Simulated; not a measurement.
# MgAs2 (built on the sites of a database entry of SrN2): following an unstable mode

Wanted: the energy along a soft mode of MgAs2 (built on the sites of a database entry of SrN2) and the structure at the end.

Main program and level: unnamed code; DFT PBE+D3(BJ), scalar-relativistic, plane waves, PAW.

The structure was built from a prototype and need not be the compound's stable phase.

### 1. Set-up

Symmetry: I4/mmm, No. 139, tetragonal system. The conventional cell has a = 3.625 Å, b = 3.625 Å, c = 8.603 Å, α = 90.00°, β = 90.00°, γ = 90.00°. Nearest to Mg lie 10 As at 2.85 to 3.04 Å. Nearest to As lie 1 As at 2.51 Å and 5 Mg at 2.85 to 3.04 Å. Farther neighbours are not listed.

### 2. Response at finite wavevector

The cell comes from relaxations at this level that are not shown. Stability and thermal properties need the whole zone. Linear response on a 4×4×4 q mesh gives force constants as far as a supercell of that size would.

input.yaml reads:

```yaml
crystal:
  lattice:
    - [-1.8124776068, 1.8124776068, 4.3016932917]
    - [1.8124776068, -1.8124776068, 4.3016932917]
    - [1.8124776068, 1.8124776068, -4.3016932917]
  atoms:
    - { symbol: Mg, position: [0.0, 0.0, 0.0] }
    - { symbol: As, position: [0.3539007466, 0.3539007466, 0.0] }
    - { symbol: As, position: [0.6460992534, 0.6460992534, 0.0] }
kpoints:
  mp_grid: { grid: [16, 16, 16] }
hamiltonian:
  xc: pbe
  dispersion: d3bj
scf:
  occupations: { method: methfessel_paxton, width: 0.2 }
output:
  eigenvalues: true
phonons:
  method: dfpt
  qmesh: [4, 4, 4]
  temperatures: { t_max: 1000, t_step: 50 }
  qpath:
    path:
      - [[0.0, 0.0, 0.0], [0.0, 0.0, 0.5], [0.25, 0.25, 0.25], [0.0, 0.5, 0.0], [0.0, 0.0, 0.0], [0.5, 0.5, -0.5], [0.29438195, 0.70561805, -0.29438195]]
      - [[-0.29438195, 0.29438195, 0.29438195], [0.0, 0.0, 0.0]]
      - [[0.0, 0.0, 0.5], [-0.08876391, 0.08876391, 0.5]]
      - [[0.5, 0.5, -0.08876391], [0.5, 0.5, -0.5]]
    npoints: 10
```

Launch:

```console
dft run input.yaml --threads 8 --pin off --max-ram 14336MiB --backend cpu --events-out ev --progress --plain --runs-dir out
```

Numbers of over 12 decimals in the logs are rounded to 6 here.

Output:

```text
Warning: phonons: the dynamical matrix that this run interpolates holds no multipole term above the dipole-dipole one, and a site of this crystal is no centre of inversion, so its interpolated transverse optical and acoustic branches and sound speeds can stay off near Gamma, and the density of states and the thermodynamics with them. What a run solves at a wave vector of phonons.qpoints, Gamma apart, where the deck admits one, is free of this, and under fd what a larger phonons.supercell samples
Engine: dft, x86_64-unknown-linux-gnu
Pseudopotentials: kind: paw
Pseudopotential: Mg, paw, valence charge 10, recommended cutoff 420 eV (normal), Mg.paw
Pseudopotential: As, paw, valence charge 15, recommended cutoff 420 eV (normal), As.paw
Functional definition: PBE
  parameter kappa = 0.804
  parameter beta = 0.066725
  exchange = pbe_x(kappa = kappa, mu = beta*pi^2/3)
  correlation = pbe_c(beta = beta)
Crystal: 3 atoms, lattice volume = 56.526 Å³
Basis set: ecut = 420 eV, 1075 PW (Γ), exchange–correlation on 72×72×72 points (8 copies of the dense FFT grid, shifted against one another)
Bands: 24, of which v1, the nominal top of the filled ones, is band 20 counted from 1 (19 counted from 0)
Symmetry: 16 space group operations
k-points: 349 of 4096
Non-local potential: Mg, projectors of the file, l = 0: 3, l = 1: 2, l = 2: 1
Non-local potential: As, projectors of the file, l = 0: 2, l = 1: 2, l = 2: 3, l = 3: 1
PAW form: soft (Blöchl's): semilocal exchange-correlation on the pseudo side does not see the compensation charge
PAW one-centre angular grid: Mg, 110 points (default); XC on 64 Gauss nodes
PAW one-centre angular grid: As, 590 points (default); XC on 64 Gauss nodes
Initial density: superposition of atomic densities (neutral atoms: chi_scale 0, normalization atom), corrected by the library's trained network
Initial wavefunctions: pseudopotential atomic-orbital guess
Functional: x = pbe(κ = 0.804, μ = 0.219515), c = pbe(β = 0.066725)
SCF iter   1: F=—  HF=-11637.426722 eV  |F-HF|=—  |Δ(HF+E_count)|=         —  Δρ=1.96e-3  dr2=2.36e-3  ethr=1.77e-3  ⟨swp⟩=5.1  Hψ=33516  notcnv=0
preconditioner: auto → Kerker (q_TF=auto, 2.575 Å⁻¹)  [metal: Δε(μ)=0.011 eV  Ē_g=8.823 eV  σ=0.200 eV  W_gap=0.05  n_scr=14 (ndim 8)  ℏωp=17.1 eV  f_vac=0.000  D(μ)=1.31/eV (n_scr^D=10)]
SCF iter   2: F=—  HF=-11637.426244 eV  |F-HF|=—  |Δ(HF+E_count)|=   4.78e-4  S|Δr|=    0.00e0  Δρ=1.24e-3  dr2=1.06e-3  ethr=5.90e-6  ⟨swp⟩=2.0  Hψ=16226  notcnv=0
SCF iter   3: F=—  HF=-11637.426105 eV  |F-HF|=—  |Δ(HF+E_count)|=   1.39e-4  S|Δr|=    0.00e0  Δρ=3.41e-4  dr2=3.06e-5  ethr=2.64e-6  ⟨swp⟩=2.0  Hψ=15000  notcnv=0
SCF iter   4: F=—  HF=-11637.426073 eV  |F-HF|=—  |Δ(HF+E_count)|=   3.16e-5  S|Δr|=    0.00e0  Δρ=1.51e-4  dr2=7.37e-6  ethr=7.65e-8  ⟨swp⟩=2.0  Hψ=14820  notcnv=0
SCF iter   5: F=—  HF=-11637.426072 eV  |F-HF|=—  |Δ(HF+E_count)|=   1.45e-6  S|Δr|=    0.00e0  Δρ=4.96e-5  dr2=1.01e-6  ethr=1.84e-8  ⟨swp⟩=2.0  Hψ=15214  notcnv=0
SCF iter   6: F=—  HF=-11637.426071 eV  |F-HF|=—  |Δ(HF+E_count)|=   6.16e-7  S|Δr|=    0.00e0  Δρ=3.10e-5  dr2=3.92e-7  ethr=2.53e-9  ⟨swp⟩=2.0  Hψ=15233  notcnv=0
SCF iter   7: F=—  HF=-11637.426071 eV  |F-HF|=—  |Δ(HF+E_count)|=   2.48e-7  S|Δr|=    0.00e0  Δρ=7.28e-6  dr2=2.96e-8  ethr=9.81e-10  ⟨swp⟩=2.0  Hψ=15344  notcnv=0
SCF iter   8: F=—  HF=-11637.426071 eV  |F-HF|=—  |Δ(HF+E_count)|=   6.20e-9  S|Δr|=    0.00e0  Δρ=1.55e-6  dr2=1.76e-9  ethr=7.40e-11  ⟨swp⟩=2.0  Hψ=15337  notcnv=0
SCF iter   9: F=—  HF=-11637.426071 eV  |F-HF|=—  |Δ(HF+E_count)|=  8.73e-11  S|Δr|=    0.00e0  Δρ=3.82e-7  dr2=7.68e-11  ethr=4.40e-12  ⟨swp⟩=2.9  Hψ=15488  notcnv=0
SCF iter  10: F=-11637.426071 eV  HF=-11637.426071 eV  |F-HF|=1.82e-12  |Δ(HF+E_count)|=  7.28e-12  S|Δr|=    0.00e0  Δρ=7.42e-8  dr2=3.13e-12  ethr=1.00e-12  ⟨swp⟩=5.8  Hψ=39716  notcnv=0
SCF 1 converged in 10 iterations: F = -11637.426071 eV  dr2 = 3.13e-12
  greatest PAW one-centre occupation: 1.000 electrons in one spin orbital (limit 2), on the Mg atom at site 0 (counted from 0), in its partial waves of l = 0
Initial density: read from a saved state, or passed on in memory by an earlier SCF of this step, an earlier step, the calling program or the single point that the run made first
iter 1 solved again at ethr=2.68e-8 eV; its pass at ethr=3.10e-3 eV (dr2=1.07e-5 eV) is discarded
SCF iter   1: F=—  HF=-11637.426071 eV  |F-HF|=—  |Δ(HF+E_count)|=         —  Δρ=3.30e-7  dr2=2.83e-11  ethr=2.68e-8  ⟨swp⟩=3.2  Hψ=58930  notcnv=0
eigensolver tolerance schedule: the retry pair's looser diagonalisation over-reported the residual by 378672.43 of it (diagonalisation noise at an unbounded share of the residual, at the tolerance the schedule requests for it); recorded, not acted on — ethr = c·dr2/N_el stays at c = 1.0e-1
preconditioner: auto → Kerker (q_TF=auto, 2.575 Å⁻¹)  [metal: Δε(μ)=0.011 eV  Ē_g=8.824 eV  σ=0.200 eV  W_gap=0.04  n_scr=14 (ndim 8)  ℏωp=17.1 eV  f_vac=0.000  D(μ)=1.31/eV (n_scr^D=10)]
SCF iter   2: F=—  HF=-11637.426071 eV  |F-HF|=—  |Δ(HF+E_count)|=   1.08e-7  S|Δr|=    0.00e0  Δρ=2.09e-7  dr2=7.76e-12  ethr=1.00e-12  ⟨swp⟩=3.3  Hψ=41091  notcnv=0
SCF iter   3: F=-11637.426071 eV  HF=-11637.426071 eV  |F-HF|=9.09e-12  |Δ(HF+E_count)|=  1.82e-12  S|Δr|=    0.00e0  Δρ=1.32e-7  dr2=3.55e-12  ethr=1.00e-12  ⟨swp⟩=2.0  Hψ=16673  notcnv=0
SCF 2 converged in 3 iterations: F = -11637.426071 eV  dr2 = 3.55e-12
phonons: the bands overlap, so this run is a metal and interpolates without the dipole-dipole term. If the crystal is really an insulator or semiconductor, its LO-TO splitting is missing
NSCF: frozen V_eff on 349 k-points
NSCF: frozen V_eff on 621 k-points
DFPT response loops at q = (0, 0, 0) (fractional): preconditioner auto → Kerker (q_TF=auto, 2.575 Å⁻¹) (partly filled bands, converged f_vac=0.000); β = 1.00, the filter's whole step (`scf.mixing.beta` (0.50) is not read by the response loops under this deck's `scf.mixing.preconditioner`; to damp them name `kerker` or `kerker_dos`, under which they read `scf.mixing.beta`, and type it under 1.00, their step now; both keys bind the ground state too); Broyden in place of MSR1
NSCF: frozen V_eff on 4352 k-points
DFPT response loops at q = (0, 0, 0.25) (fractional): mixed as the last ones told, above
NSCF: frozen V_eff on 2196 k-points
DFPT response loops at q = (0, 0, -0.5) (fractional): mixed as the last ones told, above
NSCF: frozen V_eff on 4352 k-points
DFPT response loops at q = (0, 0.25, 0) (fractional): mixed as the last ones told, above
NSCF: frozen V_eff on 8192 k-points
DFPT response loops at q = (0, 0.25, 0.25) (fractional): mixed as the last ones told, above
phonons.qmesh, q = [0.0000, 0.2500, 0.2500]: its response loops start from zero, take more passes and end by a threshold: the memory limit or budget leaves too little room for the subspace of the ground state's own states beside the solves, or none could be made (phonons.method)
NSCF: frozen V_eff on 2196 k-points
DFPT response loops at q = (0, -0.5, 0) (fractional): mixed as the last ones told, above
NSCF: frozen V_eff on 8192 k-points
DFPT response loops at q = (0, -0.5, 0.25) (fractional): mixed as the last ones told, above
phonons.qmesh, q = [0.0000, -0.5000, 0.2500]: its response loops start from zero, take more passes and end by a threshold: the memory limit or budget leaves too little room for the subspace of the ground state's own states beside the solves, or none could be made (phonons.method)
NSCF: frozen V_eff on 2096 k-points
DFPT response loops at q = (0.25, 0.25, 0.25) (fractional): mixed as the last ones told, above
NSCF: frozen V_eff on 2320 k-points
DFPT response loops at q = (0.25, 0.25, -0.25) (fractional): mixed as the last ones told, above
NSCF: frozen V_eff on 4352 k-points
DFPT response loops at q = (0.25, -0.5, -0.5) (fractional): mixed as the last ones told, above
NSCF: frozen V_eff on 2320 k-points
DFPT response loops at q = (0.25, -0.25, 0.25) (fractional): mixed as the last ones told, above
NSCF: frozen V_eff on 4352 k-points
DFPT response loops at q = (0.25, -0.25, -0.5) (fractional): mixed as the last ones told, above
NSCF: frozen V_eff on 1242 k-points
DFPT response loops at q = (-0.5, -0.5, -0.5) (fractional): mixed as the last ones told, above
SCF converged after 10 iterations
Stability not checked: this state was not tested for a lower state beside it, because cold or Methfessel-Paxton smearing, or corrected tetrahedra, fill the levels in a way that the test cannot read (fill_not_monotonic; see scf.lower_state_search)
Free energy (F): -11637.426071 eV
Harris-Foulkes:  -11637.426071 eV  (|F-HF|=1.82e-12)
Internal energy: -11637.425892 eV  (E = F + TS)
E sigma→0 (E₀):  -11637.426026 eV
Entropy (-TS):   -0.000179 eV (-0.060 meV/atom)
Fermi energy:    10.625405 eV
--- Per-component energies (eV) ---
  E_band       = -763.911155
  E_kinetic    = 283.001050
  E_local      = -4590.458203  (includes V_loc(G=0)·N_el)
  E_nonlocal   = -1246.447637
  E_hartree    = 2274.784617
  E_xc         = -188.678413
  E_vxc        = -197.534493  (∫ρ·V_xc dr)
  E_paw        = -3961.527332  (= ΣΔE_a)
  E_vpaw       = 437.958905  (= ΣTr[D̂ρ^β])
  E_aug_tail   = 0.000010  (compensation charges beyond the density's cutoff)
  E_ewald      = -4206.819981
  E_disp       = -1.280002  (pairwise vdW)
  E_smearing   = -0.000179  (= −TS)
  E_closure    = -0.000000  (closes the sum)
  Σ components = -11637.426071   (vs F -11637.426071, Δ=0.00e0)
--- Band table (eV; the first three rows and the last of 349) ---
  k-point 0: bands = [... 16 lower, 5.6854, 10.0794, 10.0794, 10.4882, 10.4882, 11.1309, 13.0788, 15.1715]
  k-point 1: bands = [... 16 lower, 5.7194, 9.5895, 9.8489, 10.0385, 10.2320, 11.8351, 13.6678, 15.5573]
  k-point 2: bands = [... 16 lower, 5.8002, 9.0350, 9.2580, 9.2982, 9.6484, 13.0068, 14.7824, 16.5135]
  k-point 348: bands = [... 16 lower, 8.4867, 8.4867, 8.6179, 13.1804, 13.6591, 13.6844, 13.6844, 13.6991]
--- Phonons (Γ-DFPT): 4 representative perturbations + reference (Σ response iterations 12) ---
  ASR residual: 1.981e-5 → 0.000e0 eV/Å²; symmetrization residual: 6.315e-7 eV/Å²
  pairwise dispersion correction: d3bj (s6 = 1.0, s8 = 0.7875, a1 = 0.4289, a2_bohr = 4.4407), with the weights of each atom's references fixed at the reference crystal's, and the forces and stress that the weights' published response gives there kept as a pressure on the atom's counted neighbours (hamiltonian.dispersion)
  ASR residual per site (eV/Å²): 1.63e-5 1.98e-5 1.98e-5
  Γ frequencies (cm⁻¹): 0.00 0.00 0.00 90.24 90.24 150.28 175.32 221.85 221.85
--- Phonons (arbitrary-q DFPT): 13 irreducible q on the 4×4×4 mesh ---
  q = [0.0000, 0.0000, 0.0000] (star 1, of the zone-centre solve; hermiticity 3.34e-7, symmetrization 5.81e-13): -0.00 0.00 0.00 90.24 90.24 150.28 175.32 221.85 221.85
  q = [0.0000, 0.0000, 0.2500] (star 4, 4 solved perturbations in 6672 linear systems a pass and spin channel, the states on 2176 of 4096 k-point pairs; hermiticity 2.31e-7, symmetrization 2.74e-12): -20.68 39.66 42.98 66.22 98.31 156.30 184.88 229.94 231.63
  q = [0.0000, 0.0000, -0.5000] (star 2, 4 solved perturbations in 3438 linear systems a pass and spin channel, the states on 1098 of 4096 k-point pairs; hermiticity 1.08e-7, symmetrization 5.90e-13): -66.31 39.87 48.34 89.09 92.91 172.80 179.95 235.45 240.71
  q = [0.0000, 0.2500, 0.0000] (star 8, 6 solved perturbations on 2176 of 4096 k-point pairs; hermiticity 6.65e-7, symmetrization 1.07e-12): 28.76 52.87 54.87 77.49 83.53 147.99 184.82 207.82 229.79
  q = [0.0000, 0.2500, 0.2500] (star 16, 6 solved perturbations on 4096 of 4096 k-point pairs: no pair is spared here; hermiticity 1.57e-6, symmetrization 4.31e-13): -9.95 51.28 60.87 72.73 86.28 157.95 183.76 220.07 242.14
  q = [0.0000, -0.5000, 0.0000] (star 4, 6 solved perturbations on 1098 of 4096 k-point pairs; hermiticity 2.01e-7, symmetrization 8.38e-13): 48.65 52.55 72.84 74.01 107.58 122.91 192.16 197.39 243.01
  q = [0.0000, -0.5000, 0.2500] (star 8, 4 solved perturbations in 12544 linear systems a pass and spin channel, the states on 4096 of 4096 k-point pairs; hermiticity 6.64e-7, symmetrization 9.97e-13): -41.16 47.42 59.60 81.51 93.06 136.29 182.05 226.95 231.21
  q = [0.2500, 0.2500, 0.2500] (star 2, 4 solved perturbations in 3274 linear systems a pass and spin channel, the states on 1048 of 4096 k-point pairs; hermiticity 3.36e-7, symmetrization 9.39e-13): 33.18 33.18 37.55 89.23 89.23 138.97 189.82 237.86 237.86
  q = [0.2500, 0.2500, -0.2500] (star 2, 4 solved perturbations in 3616 linear systems a pass and spin channel, the states on 1160 of 4096 k-point pairs; hermiticity 5.37e-7, symmetrization 9.40e-13): -15.69 16.70 16.70 79.45 79.45 140.80 194.58 220.82 220.82
  q = [0.2500, -0.5000, -0.5000] (star 8, 6 solved perturbations on 2176 of 4096 k-point pairs; hermiticity 4.64e-7, symmetrization 1.03e-12): -16.29 40.57 46.94 75.99 77.79 144.72 185.02 210.93 245.27
  q = [0.2500, -0.2500, 0.2500] (star 4, 6 solved perturbations on 1160 of 4096 k-point pairs; hermiticity 4.33e-7, symmetrization 1.00e-12): -17.41 36.92 67.46 73.98 105.10 134.06 192.77 197.23 245.30
  q = [0.2500, -0.2500, -0.5000] (star 4, 4 solved perturbations in 6672 linear systems a pass and spin channel, the states on 2176 of 4096 k-point pairs; hermiticity 1.58e-7, symmetrization 8.13e-13): -29.04 57.58 62.24 86.05 86.67 148.45 184.41 230.05 231.23
  q = [-0.5000, -0.5000, -0.5000] (star 1, 4 solved perturbations in 1940 linear systems a pass and spin channel, the states on 621 of 4096 k-point pairs; hermiticity 1.92e-7, symmetrization 9.69e-13): 21.49 21.49 63.54 82.24 82.24 172.43 189.08 218.56 218.56
  sum rule: each row above includes the acoustic sum rule's correction from the zone centre's row sums; it moved no ω² by more than (0.43 cm⁻¹)²
  mesh force constants: q→R imaginary residual 1.83e-18; ASR residual 1.981e-5 → 0.000e0 eV/Å²; symmetrization residual 8.882e-16 eV/Å²
  interpolated dispersion: 94 rows × 9 modes
  density of states and harmonic sums: on the 20×20×24 q-mesh, interpolated from the force constants of a 4×4×4 supercell (no non-analytic term)
  largest difference from the sums on the solved wave vectors: F 8.22e-2 eV, S 1.03e-4 and C_V 2.11e-5 eV/K
  zero-point energy: 0.066042 eV/cell   skipped modes (ω ≤ 0): 1293, of them read as no rigid motion or as one in doubt: 1290 (5.515e-1 modes/cell left out, lowest -66.31 cm⁻¹)   left out of the sums: 6.13e-2 of the cell's modes: C_V's classical limit lies that fraction below 3 k_B per atom; for a crystal, a wire or a layer, F and S can be off by more, and a phonons.interpolated_qmesh denser along its periods is the remedy for the sampling
```

Wall time 33 min (8 threads of AMD EPYC 9R14 (Zen 4), shared host); peak memory 10 GiB.

This step gave:

- volume per atom: 18.84 Å³
- gap on the k-mesh: 0 eV
- sum-rule residual before enforcement: 1.98e-5 eV/Å²
- lowest frequency on the path: -66.31 cm⁻¹
- point group: 4/mmm
- highest frequency on the path or at a solved wavevector: 252.2 cm⁻¹
- highest optical mode at the zone centre (no LO-TO term): 221.8 cm⁻¹
- lowest optical zone-centre mode: 90.24 cm⁻¹
- lowest mode on the q mesh (acoustic modes at Γ apart): -66.31 cm⁻¹

Frequencies (cm⁻¹) solved at each irreducible wavevector; negative means imaginary. Frequencies by wavevector, by row:

```csv
q in reciprocal lattice units,star,mode 1,mode 2,mode 3,mode 4,mode 5,mode 6,mode 7,mode 8,mode 9
0 0 0,1,0,0,0,90.2,90.2,150.3,175.3,221.8,221.8
0 0 0.25,4,-20.7,39.7,43,66.2,98.3,156.3,184.9,229.9,231.6
0 0 -0.5,2,-66.3,39.9,48.3,89.1,92.9,172.8,179.9,235.4,240.7
0 0.25 0,8,28.8,52.9,54.9,77.5,83.5,148,184.8,207.8,229.8
0 0.25 0.25,16,-9.9,51.3,60.9,72.7,86.3,157.9,183.8,220.1,242.1
0 -0.5 0,4,48.6,52.5,72.8,74,107.6,122.9,192.2,197.4,243
0 -0.5 0.25,8,-41.2,47.4,59.6,81.5,93.1,136.3,182.1,226.9,231.2
0.25 0.25 0.25,2,33.2,33.2,37.5,89.2,89.2,139,189.8,237.9,237.9
0.25 0.25 -0.25,2,-15.7,16.7,16.7,79.5,79.5,140.8,194.6,220.8,220.8
0.25 -0.5 -0.5,8,-16.3,40.6,46.9,76,77.8,144.7,185,210.9,245.3
0.25 -0.25 0.25,4,-17.4,36.9,67.5,74,105.1,134.1,192.8,197.2,245.3
0.25 -0.25 -0.5,4,-29,57.6,62.2,86,86.7,148.4,184.4,230.1,231.2
-0.5 -0.5 -0.5,1,21.5,21.5,63.5,82.2,82.2,172.4,189.1,218.6,218.6
```

Interpolated from a 4×4×4 q mesh. Phonon branches along the path, in cm⁻¹:

```csv
point,branch 1,branch 2,branch 3,branch 4,branch 5,branch 6,branch 7,branch 8,branch 9
Γ,0,0,0,90,90,150,175,222,222
halfway,-21,40,43,66,98,156,185,230,232
X,-66,40,48,89,93,173,180,235,241
halfway,-42,36,42,89,91,155,187,236,240
P,33,33,38,89,89,139,190,238,238
halfway,30,46,54,79,89,150,183,220,241
N,49,53,73,74,108,123,192,197,243
halfway,29,53,55,78,84,148,185,208,230
Γ,0,0,0,90,90,150,175,222,222
halfway,-16,17,17,79,79,141,195,221,221
M,22,22,64,82,82,172,189,219,219
halfway,33,35,56,60,78,155,185,213,244
S,-25,35,64,69,93,133,194,202,251
jump to S0,-25,35,64,69,93,133,194,202,251
halfway,6,54,65,75,95,157,186,203,228
Γ,0,0,0,90,90,150,175,222,222
jump to X,-66,40,48,89,93,173,180,235,241
halfway,-64,47,50,88,93,173,179,235,239
R,-58,55,61,85,92,174,176,234,235
jump to G′,-58,55,61,85,92,174,176,234,235
halfway,-15,53,57,76,84,148,185,229,233
M,22,22,64,82,82,172,189,219,219
```

The phonon branches as a text plot (rows in cm⁻¹; labels by their first letter):

```
    246 |      * ****  *******              *****      *
    232 |  **************     ***         **     ***   *********
    219 |****            *       ************       ***       ***
    206 |                 *   ***            ***   *
    192 |           ***   ******     *****   ******
    179 |***********   ***      *****     ***      **************
    166 |     **   *                    ** *             **   *
    153 |*****      *  **       ****   *    *     *****    ***
    139 |            **  **   **    ***      ** **
    126 |                  ***                 *
    113 |                  ***                  **
    100 |   **           **   *                *  **
     86 |***  *  ********      *******  ****  *     *************
     73 | ***  **        *********    **  ***********    **    **
     60 | ** ** *        **   ****      *** * **   **    ********
     47 |   ********  ***********          * *   ** ** **    **
     33 |* ****    ****  *     ****    *  * * ***    *         *
     20 | *            **         *   ******          *      *  *
      7 |***                     *  **       *   ******
     -7 |   *                     ***           *
    -20 |    **                      **       **
    -33 |      *    *                                      **
    -46 |       *                                        **
    -60 |        ***                                   **
         Γ        X  P      N      Γ     M    S|S     Γ|R|G     M
```

Symmetry leaves 13 wavevectors to solve. The lowest mode among them, the acoustic zeros apart, lies at q = (0, 0, -0.5) and is imaginary, 66.3i cm⁻¹, so the energy falls along it.

[end of part 1 of 3]

[Logs are printed without paths, hosts, clocks, repeated set-up lines and the standing remarks that a program may print on its own settings, such as how far it seeks lower states.]

[Hosts, paths, dates, database ids (printed as entryN), source tags and the programs' standing remarks are cut or masked in the printed files.]
